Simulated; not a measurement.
```xyz
10
Lattice="3.295 0.000 0.000 -1.648 2.854 0.000 0.000 0.000 34.509" Properties=species:S:1:pos:R:3 subject="5-layer blue phosphorene (AB) in a perpendicular field" method="plane-wave DFT, PBEsol-D3(BJ), built-in PAW (set soft_1); PAW set soft_1 (and 2 further levels or steps)" program="unnamed code" settings_of_one_run="cutoff 420 eV, 18×18×1 k-mesh, smearing width 0.05 eV, 5 layers, stack 5-layer blue phosphorene (AB), PAW set soft 1" cost="10 runs, 9.2 min in all on 4 threads of Arm Neoverse V1, shared host (the runs of this entry)" notes="The program’s warnings: xc potential rough in thin density. There is no gap over 0.03 eV, with or without the field." gap_without_field="none" work_function_upper_face="4.61 eV" step_between_the_vacuum_levels="0.303 eV" equivalent_conductor_thickness_atoms_held="18.5 Å" equivalent_conductor_thickness_atoms_relaxed="18.6 Å"
P     1.648    0.951    9.000
P     0.000    1.903   10.187
P     0.000    0.000   11.951
P     1.648    0.951   13.139
P     1.648    0.951   16.596
P     0.000    1.903   17.784
P     0.000    0.000   19.556
P     1.648    0.951   20.745
P     1.648    0.951   24.280
P     0.000    1.903   25.509
```

[Logs are printed without paths, hosts, clocks, repeated set-up lines and the standing remarks that a program may print on its own settings, such as how far it seeks lower states.]

[Hosts, paths, dates, database ids (printed as entryN), source tags and the programs' standing remarks are cut or masked in the printed files.]

[Maps of the electrostatic potential energy from the program leave out the sawtooth potential of an applied field or a dipole correction, so their vacuum need not be flat; planar profiles and work functions include it.]
